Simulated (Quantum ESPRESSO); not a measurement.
# HfO2(111): a series in the number of trilayers, part 8 of 11

Wanted: a table for HfO2(111) against the number of trilayers, and what can be fitted to it.

Quantum ESPRESSO 7.5; plane-wave DFT, PBE, GBRV ultrasoft pseudopotentials.

So far. Step 11 (Electrostatic potential, 2 trilayers): The slope in the vacuum is 0.100 eV/Å for an applied 0.10 V/Å, as it should be. Step 13 (Relaxing the ions, 3 trilayers): The relaxation lowers the energy by 7 meV an atom.

### Step 17. Relaxation with pw.x, 6 trilayers

System of this step: HfO2(111), 6 trilayers. The cell holds 18 atoms: 12 O and 6 Hf. Its edges and angles: a = 3.595 Å, b = 3.595 Å, c = 32.189 Å, α = 90.0°, β = 90.0°, γ = 120.0°. It derives from HfO2. Vacuum lies along c.

The input, m4.relax.in:

```
&control
  prefix = 'm4.relax'
  outdir = './out'
  pseudo_dir = './pseudo'
  nstep = 90
  forc_conv_thr = 6e-05
  calculation = 'relax'
  etot_conv_thr = 1e-07
/
&system
  ibrav = 0
  nat = 18
  ntyp = 2
  ecutwfc = 40
  ecutrho = 200
  occupations = 'fixed'
/
&electrons
  conv_thr = 1e-10
  mixing_beta = 0.4
  electron_maxstep = 120
/
&ions
/
ATOMIC_SPECIES
  O   15.9990  o_pbe_v1.2.uspp.F.UPF
  Hf  178.4900  hf_pbe_v1.uspp.F.UPF
CELL_PARAMETERS angstrom
  3.59501195800000 0.00000000000000 0.00000000000000
  -1.79750597900000 3.11337168288421 0.00000000000000
  0.00000000000000 0.00000000000000 32.18865555045178
ATOMIC_POSITIONS crystal
  O   0.666666666700 0.333333333300 0.249225747067
  Hf  0.000000000000 0.000000000000 0.272023406425
  O   0.333333333300 0.666666666700 0.294821065782
  O   0.000000000000 0.000000000000 0.340416384497
  Hf  0.333333333300 0.666666666700 0.363214043855
  O   0.666666666700 0.333333333300 0.386011703212
  O   0.333333333300 0.666666666700 0.431607021927
  Hf  0.666666666700 0.333333333300 0.454404681285
  O   0.000000000000 0.000000000000 0.477202340642
  O   0.666666666700 0.333333333300 0.522797659358
  Hf  0.000000000000 0.000000000000 0.545595318715
  O   0.333333333300 0.666666666700 0.568392978073
  O   0.000000000000 0.000000000000 0.613988296788
  Hf  0.333333333300 0.666666666700 0.636785956145
  O   0.666666666700 0.333333333300 0.659583615503
  O   0.333333333300 0.666666666700 0.705178934218
  Hf  0.666666666700 0.333333333300 0.727976593575
  O   0.000000000000 0.000000000000 0.750774252933
K_POINTS automatic
  6 6 1 0 0 0
```

Started as:

```sh
OMP_NUM_THREADS=1 mpirun -n 8 pw.x -nk 2 -in m4.relax.in > m4.relax.out
```

The program printed:

```text
[banner, memory and clock lines left out]
Program PWSCF v.7.5 starts
[...]
Message from routine setup:
[...]
number of electrons       =       144.00
     number of Kohn-Sham states=           72
     kinetic-energy cutoff     =      40.0000  Ry
     charge density cutoff     =     200.0000  Ry
[...]
number of k points=     7
[...]
Dense  grid:   116325 G-vectors     FFT dimensions: (  36,  36, 288)
[...]
negative rho (up, down):  7.170E-01 0.000E+00
     Starting wfcs are  126 randomized atomic wfcs
[...]
negative rho (up, down):  6.925E-01 0.000E+00
[...]
estimated scf accuracy    <       6.60133079 Ry
[...]
negative rho (up, down):  6.905E-01 0.000E+00
[...]
estimated scf accuracy    <       1.15530028 Ry
[...]
negative rho (up, down):  6.990E-01 0.000E+00
[...]
estimated scf accuracy    <       0.13059150 Ry
[...]
negative rho (up, down):  7.017E-01 0.000E+00
[...]
estimated scf accuracy    <       0.00750966 Ry
[...]
negative rho (up, down):  7.035E-01 0.000E+00
[...]
estimated scf accuracy    <       0.00307553 Ry
[...]
negative rho (up, down):  7.041E-01 0.000E+00
[...]
estimated scf accuracy    <       0.00041405 Ry
[...]
negative rho (up, down):  7.043E-01 0.000E+00
[...]
estimated scf accuracy    <       0.00009505 Ry
[...]
negative rho (up, down):  7.044E-01 0.000E+00
[...]
estimated scf accuracy    <       0.00002180 Ry
[...]
negative rho (up, down):  7.044E-01 0.000E+00
[...]
estimated scf accuracy    <       0.00000183 Ry
[...]
negative rho (up, down):  7.044E-01 0.000E+00
[...]
estimated scf accuracy    <       0.00000054 Ry
[...]
negative rho (up, down):  7.044E-01 0.000E+00
[...]
estimated scf accuracy    <       0.00000092 Ry
[...]
negative rho (up, down):  7.044E-01 0.000E+00
[...]
estimated scf accuracy    <       0.00000012 Ry
[...]
negative rho (up, down):  7.044E-01 0.000E+00
[...]
estimated scf accuracy    <       0.00000008 Ry
[...]
negative rho (up, down):  7.044E-01 0.000E+00
[...]
estimated scf accuracy    <       0.00000001 Ry
[...]
negative rho (up, down):  7.044E-01 0.000E+00
[...]
estimated scf accuracy    <          7.2E-09 Ry
[...]
negative rho (up, down):  7.044E-01 0.000E+00
[...]
estimated scf accuracy    <          2.1E-09 Ry
[...]
negative rho (up, down):  7.044E-01 0.000E+00
[...]
highest occupied level (ev):     3.7724
!    total energy              =   -1344.08493996 Ry
     estimated scf accuracy    <          1.4E-11 Ry
[...]
one-electron contribution =  -13903.78619743 Ry
     hartree contribution      =    6996.09951837 Ry
     xc contribution           =    -542.96006585 Ry
     ewald contribution        =    6106.56180496 Ry
     convergence has been achieved in  17 iterations
     negative rho (up, down):  7.044E-01 0.000E+00
[...]
Total force =     0.070754     Total SCF correction =     0.000020
[...]
negative rho (up, down):  7.051E-01 0.000E+00
[...]
negative rho (up, down):  7.053E-01 0.000E+00
[...]
estimated scf accuracy    <       0.00256233 Ry
[...]
negative rho (up, down):  7.053E-01 0.000E+00
[...]
estimated scf accuracy    <       0.00156602 Ry
[...]
negative rho (up, down):  7.054E-01 0.000E+00
[...]
estimated scf accuracy    <       0.00005348 Ry
[...]
negative rho (up, down):  7.054E-01 0.000E+00
[...]
estimated scf accuracy    <       0.00003471 Ry
[...]
negative rho (up, down):  7.054E-01 0.000E+00
[...]
estimated scf accuracy    <       0.00000603 Ry
[...]
negative rho (up, down):  7.054E-01 0.000E+00
[...]
estimated scf accuracy    <       0.00000283 Ry
[...]
negative rho (up, down):  7.054E-01 0.000E+00
[...]
estimated scf accuracy    <       0.00000020 Ry
[...]
negative rho (up, down):  7.054E-01 0.000E+00
[...]
estimated scf accuracy    <       0.00000012 Ry
[...]
negative rho (up, down):  7.054E-01 0.000E+00
[...]
estimated scf accuracy    <          5.6E-09 Ry
[...]
negative rho (up, down):  7.054E-01 0.000E+00
[...]
estimated scf accuracy    <          9.9E-09 Ry
[...]
negative rho (up, down):  7.054E-01 0.000E+00
[...]
estimated scf accuracy    <          6.1E-10 Ry
[...]
negative rho (up, down):  7.054E-01 0.000E+00
[...]
highest occupied level (ev):     3.6402
!    total energy              =   -1344.08857499 Ry
     estimated scf accuracy    <          5.8E-11 Ry
[...]
one-electron contribution =  -13916.70547227 Ry
     hartree contribution      =    7001.86871591 Ry
     xc contribution           =    -542.96446121 Ry
     ewald contribution        =    6113.71264258 Ry
     convergence has been achieved in  12 iterations
     negative rho (up, down):  7.054E-01 0.000E+00
[...]
Total force =     0.035167     Total SCF correction =     0.000032
[...]
negative rho (up, down):  7.045E-01 0.000E+00
[...]
negative rho (up, down):  7.046E-01 0.000E+00
[...]
estimated scf accuracy    <       0.00282366 Ry
[...]
negative rho (up, down):  7.046E-01 0.000E+00
[...]
estimated scf accuracy    <       0.00148399 Ry
[...]
negative rho (up, down):  7.046E-01 0.000E+00
[...]
estimated scf accuracy    <       0.00006190 Ry
[...]
negative rho (up, down):  7.046E-01 0.000E+00
[...]
estimated scf accuracy    <       0.00002993 Ry
[...]
negative rho (up, down):  7.047E-01 0.000E+00
[...]
estimated scf accuracy    <       0.00000519 Ry
[...]
negative rho (up, down):  7.047E-01 0.000E+00
[...]
estimated scf accuracy    <       0.00000183 Ry
[...]
negative rho (up, down):  7.047E-01 0.000E+00
[...]
estimated scf accuracy    <       0.00000024 Ry
[...]
negative rho (up, down):  7.047E-01 0.000E+00
[...]
estimated scf accuracy    <       0.00000004 Ry
[...]
negative rho (up, down):  7.047E-01 0.000E+00
[...]
estimated scf accuracy    <          8.7E-09 Ry
[...]
negative rho (up, down):  7.047E-01 0.000E+00
[...]
estimated scf accuracy    <          5.4E-09 Ry
[...]
negative rho (up, down):  7.047E-01 0.000E+00
[...]
estimated scf accuracy    <          1.2E-09 Ry
[...]
negative rho (up, down):  7.047E-01 0.000E+00
[...]
estimated scf accuracy    <          1.1E-09 Ry
[...]
negative rho (up, down):  7.047E-01 0.000E+00
[...]
highest occupied level (ev):     3.5471
!    total energy              =   -1344.09003293 Ry
     estimated scf accuracy    <          6.5E-12 Ry
[...]
negative rho (up, down):  7.046E-01 0.000E+00
[...]
estimated scf accuracy    <          1.2E-09 Ry
[...]
negative rho (up, down):  7.046E-01 0.000E+00
[...]
estimated scf accuracy    <          3.1E-10 Ry
[...]
negative rho (up, down):  7.046E-01 0.000E+00
[...]
highest occupied level (ev):     3.5457
!    total energy              =   -1344.09026076 Ry
     estimated scf accuracy    <          1.9E-11 Ry
[...]
one-electron contribution =  -13927.73360659 Ry
     hartree contribution      =    7006.94594817 Ry
     xc contribution           =    -542.96721810 Ry
     ewald contribution        =    6119.66461576 Ry
     convergence has been achieved in  10 iterations
     negative rho (up, down):  7.046E-01 0.000E+00
[...]
Total force =     0.009369     Total SCF correction =     0.000018
[...]
negative rho (up, down):  7.048E-01 0.000E+00
[...]
negative rho (up, down):  7.048E-01 0.000E+00
[...]
estimated scf accuracy    <       0.00008184 Ry
[...]
negative rho (up, down):  7.048E-01 0.000E+00
[...]
estimated scf accuracy    <       0.00001403 Ry
[...]
negative rho (up, down):  7.048E-01 0.000E+00
[...]
estimated scf accuracy    <       0.00000159 Ry
[...]
negative rho (up, down):  7.048E-01 0.000E+00
[...]
estimated scf accuracy    <       0.00000037 Ry
[...]
negative rho (up, down):  7.048E-01 0.000E+00
[...]
estimated scf accuracy    <       0.00000006 Ry
[...]
negative rho (up, down):  7.048E-01 0.000E+00
[...]
estimated scf accuracy    <       0.00000002 Ry
[...]
negative rho (up, down):  7.048E-01 0.000E+00
[...]
estimated scf accuracy    <          3.7E-09 Ry
[...]
negative rho (up, down):  7.048E-01 0.000E+00
[...]
estimated scf accuracy    <          2.1E-10 Ry
[...]
negative rho (up, down):  7.048E-01 0.000E+00
[...]
estimated scf accuracy    <          5.3E-10 Ry
[...]
negative rho (up, down):  7.048E-01 0.000E+00
[...]
highest occupied level (ev):     3.5565
!    total energy              =   -1344.09034490 Ry
     estimated scf accuracy    <          6.4E-11 Ry
[...]
one-electron contribution =  -13927.72627141 Ry
     hartree contribution      =    7007.02299693 Ry
     xc contribution           =    -542.96734478 Ry
     ewald contribution        =    6119.58027435 Ry
     convergence has been achieved in  10 iterations
     negative rho (up, down):  7.048E-01 0.000E+00
[...]
Total force =     0.002773     Total SCF correction =     0.000039
[...]
negative rho (up, down):  7.049E-01 0.000E+00
[...]
negative rho (up, down):  7.049E-01 0.000E+00
[...]
estimated scf accuracy    <       0.00000496 Ry
[...]
negative rho (up, down):  7.049E-01 0.000E+00
[...]
estimated scf accuracy    <       0.00000168 Ry
[...]
negative rho (up, down):  7.049E-01 0.000E+00
[...]
estimated scf accuracy    <       0.00000007 Ry
[...]
negative rho (up, down):  7.049E-01 0.000E+00
[...]
estimated scf accuracy    <       0.00000005 Ry
[...]
negative rho (up, down):  7.049E-01 0.000E+00
[...]
estimated scf accuracy    <          7.7E-09 Ry
[...]
negative rho (up, down):  7.049E-01 0.000E+00
[...]
estimated scf accuracy    <          4.2E-09 Ry
[...]
negative rho (up, down):  7.049E-01 0.000E+00
[...]
estimated scf accuracy    <          4.0E-10 Ry
[...]
negative rho (up, down):  7.049E-01 0.000E+00
[...]
estimated scf accuracy    <          5.5E-10 Ry
[...]
negative rho (up, down):  7.049E-01 0.000E+00
[...]
estimated scf accuracy    <          6.3E-11 Ry
[...]
negative rho (up, down):  7.049E-01 0.000E+00
[...]
highest occupied level (ev):     3.5588
!    total energy              =   -1344.09035254 Ry
     estimated scf accuracy    <          5.3E-13 Ry
[...]
one-electron contribution =  -13928.06839055 Ry
     hartree contribution      =    7007.20754353 Ry
     xc contribution           =    -542.96826781 Ry
     ewald contribution        =    6119.73876228 Ry
     convergence has been achieved in  10 iterations
     negative rho (up, down):  7.049E-01 0.000E+00
[...]
Total force =     0.002261     Total SCF correction =     0.000003
[...]
negative rho (up, down):  7.050E-01 0.000E+00
[...]
negative rho (up, down):  7.050E-01 0.000E+00
[...]
estimated scf accuracy    <       0.00000744 Ry
[...]
negative rho (up, down):  7.050E-01 0.000E+00
[...]
estimated scf accuracy    <       0.00000278 Ry
[...]
negative rho (up, down):  7.050E-01 0.000E+00
[...]
estimated scf accuracy    <       0.00000009 Ry
[...]
negative rho (up, down):  7.050E-01 0.000E+00
[...]
estimated scf accuracy    <       0.00000009 Ry
[...]
negative rho (up, down):  7.050E-01 0.000E+00
[...]
estimated scf accuracy    <       0.00000001 Ry
[...]
negative rho (up, down):  7.050E-01 0.000E+00
[...]
estimated scf accuracy    <          9.3E-09 Ry
[...]
negative rho (up, down):  7.050E-01 0.000E+00
[...]
estimated scf accuracy    <          3.0E-10 Ry
[...]
negative rho (up, down):  7.050E-01 0.000E+00
[...]
estimated scf accuracy    <          1.5E-09 Ry
[...]
negative rho (up, down):  7.050E-01 0.000E+00
[...]
estimated scf accuracy    <          1.4E-10 Ry
[...]
negative rho (up, down):  7.050E-01 0.000E+00
[...]
highest occupied level (ev):     3.5601
!    total energy              =   -1344.09035910 Ry
     estimated scf accuracy    <          1.6E-12 Ry
[...]
one-electron contribution =  -13928.63999594 Ry
     hartree contribution      =    7007.50151252 Ry
     xc contribution           =    -542.96952533 Ry
     ewald contribution        =    6120.01764965 Ry
     convergence has been achieved in  10 iterations
     negative rho (up, down):  7.050E-01 0.000E+00
[...]
highest occupied level (ev):     3.5627
!    total energy              =   -1344.09037087 Ry
     estimated scf accuracy    <          1.0E-12 Ry
[...]
one-electron contribution =  -13935.26953236 Ry
     hartree contribution      =    7010.83468434 Ry
     xc contribution           =    -542.97635723 Ry
     ewald contribution        =    6123.32083438 Ry
     convergence has been achieved in  11 iterations
     negative rho (up, down):  7.052E-01 0.000E+00
[...]
Total force =     0.000399     Total SCF correction =     0.000006
[...]
negative rho (up, down):  7.052E-01 0.000E+00
[...]
negative rho (up, down):  7.052E-01 0.000E+00
[...]
estimated scf accuracy    <       0.00000612 Ry
[...]
negative rho (up, down):  7.052E-01 0.000E+00
[...]
estimated scf accuracy    <       0.00000520 Ry
[...]
negative rho (up, down):  7.052E-01 0.000E+00
[...]
estimated scf accuracy    <       0.00000009 Ry
[...]
negative rho (up, down):  7.052E-01 0.000E+00
[...]
estimated scf accuracy    <       0.00000014 Ry
[...]
negative rho (up, down):  7.052E-01 0.000E+00
[...]
estimated scf accuracy    <          6.7E-09 Ry
[...]
negative rho (up, down):  7.052E-01 0.000E+00
[...]
estimated scf accuracy    <          5.3E-09 Ry
[...]
negative rho (up, down):  7.052E-01 0.000E+00
[...]
estimated scf accuracy    <          9.6E-10 Ry
[...]
negative rho (up, down):  7.052E-01 0.000E+00
[...]
estimated scf accuracy    <          3.3E-10 Ry
[...]
negative rho (up, down):  7.052E-01 0.000E+00
[...]
highest occupied level (ev):     3.5627
!    total energy              =   -1344.09037120 Ry
     estimated scf accuracy    <          2.4E-12 Ry
[...]
one-electron contribution =  -13936.67727619 Ry
     hartree contribution      =    7011.53883070 Ry
     xc contribution           =    -542.97685581 Ry
     ewald contribution        =    6124.02493010 Ry
     convergence has been achieved in   9 iterations
     negative rho (up, down):  7.052E-01 0.000E+00
[...]
Total force =     0.000386     Total SCF correction =     0.000007
[...]
negative rho (up, down):  7.052E-01 0.000E+00
[...]
```

Elapsed: 21 min, on 8 MPI ranks of Arm Neoverse N1, shared host; peak memory 1.6 GiB.

Step by step:

| step | energy less that of the first step (eV) | largest force (eV/Å) |
| --- | --- | --- |
| 1 | 0.0000 | 0.9532 |
| 2 | -0.0495 | 0.3812 |
| 3 | -0.0693 | 0.2325 |
| 4 | -0.0724 | 0.1003 |
| 5 | -0.0735 | 0.0367 |
| 6 | -0.0736 | 0.0282 |
| 7 | -0.0737 | 0.0212 |
| 8 | -0.0738 | 0.0135 |
| 9 | -0.0739 | 0.0071 |
| 10 | -0.0739 | 0.0056 |
| 11 | -0.0739 | 0.0035 |
| 12 | -0.0739 | 0.0043 |
| 13 | -0.0739 | 0.0045 |
| 14 | -0.0739 | 0.0049 |
| 15 | -0.0739 | 0.0049 |
| 16 | -0.0739 | 0.0049 |
| 17 | -0.0739 | 0.0058 |
| 18 | -0.0739 | 0.0051 |
| 19 | -0.0739 | 0.0037 |
| 20 | -0.0739 | 0.0021 |
| 21 | -0.0739 | 0.0007 |

The atoms that moved most (Å):

| atom | dx | dy | dz | length |
| --- | --- | --- | --- | --- |
| Hf17 | 0.000 | 0.000 | -0.039 | 0.039 |
| Hf2 | 0.000 | 0.000 | 0.039 | 0.039 |
| O16 | 0.000 | 0.000 | -0.038 | 0.038 |
| O3 | 0.000 | 0.000 | 0.038 | 0.038 |
| O15 | 0.000 | 0.000 | 0.020 | 0.020 |
| O4 | 0.000 | 0.000 | -0.020 | 0.020 |
| O18 | 0.000 | 0.000 | 0.018 | 0.018 |
| O1 | 0.000 | 0.000 | -0.018 | 0.018 |

The relaxed structure:

```cif
data_structure
_symmetry_space_group_name_H-M 'P 1'
_symmetry_Int_Tables_number 1
_cell_length_a 3.5950
_cell_length_b 3.5950
_cell_length_c 32.1887
_cell_angle_alpha 90.000
_cell_angle_beta 90.000
_cell_angle_gamma 120.000
_cell_volume 360.28
loop_
_atom_site_label
_atom_site_type_symbol
_atom_site_fract_x
_atom_site_fract_y
_atom_site_fract_z
_atom_site_occupancy
O1 O 0.66667 0.33333 0.24868 1
Hf2 Hf 0.00000 0.00000 0.27323 1
O3 O 0.33333 0.66667 0.29600 1
O4 O 0.00000 0.00000 0.33981 1
Hf5 Hf 0.33333 0.66667 0.36283 1
O6 O 0.66667 0.33333 0.38564 1
O7 O 0.33333 0.66667 0.43166 1
Hf8 Hf 0.66667 0.33333 0.45443 1
O9 O 0.00000 0.00000 0.47727 1
O10 O 0.66667 0.33333 0.52273 1
Hf11 Hf 0.00000 0.00000 0.54557 1
O12 O 0.33333 0.66667 0.56834 1
O13 O 0.00000 0.00000 0.61436 1
Hf14 Hf 0.33333 0.66667 0.63717 1
O15 O 0.66667 0.33333 0.66019 1
O16 O 0.33333 0.66667 0.70400 1
Hf17 Hf 0.66667 0.33333 0.72677 1
O18 O 0.00000 0.00000 0.75132 1
```

The relaxation lowers the energy by 4 meV an atom.

Numbers from this step:

* free energy: -18287.2811 eV
* valence top, on the run's zero: 3.562 eV

(Continued in part 9 of 11.)

[Logs are printed without paths, hosts, clocks, repeated set-up lines and the standing remarks that a program may print on its own settings, such as how far it seeks lower states.]

[Hosts, paths, dates, database ids (printed as entryN), source tags and the programs' standing remarks are cut or masked in the printed files.]

[Maps of the electrostatic potential energy from the unnamed code leave out the sawtooth potential of an applied field or a dipole correction, so their vacuum need not be flat; planar profiles and work functions include it.]
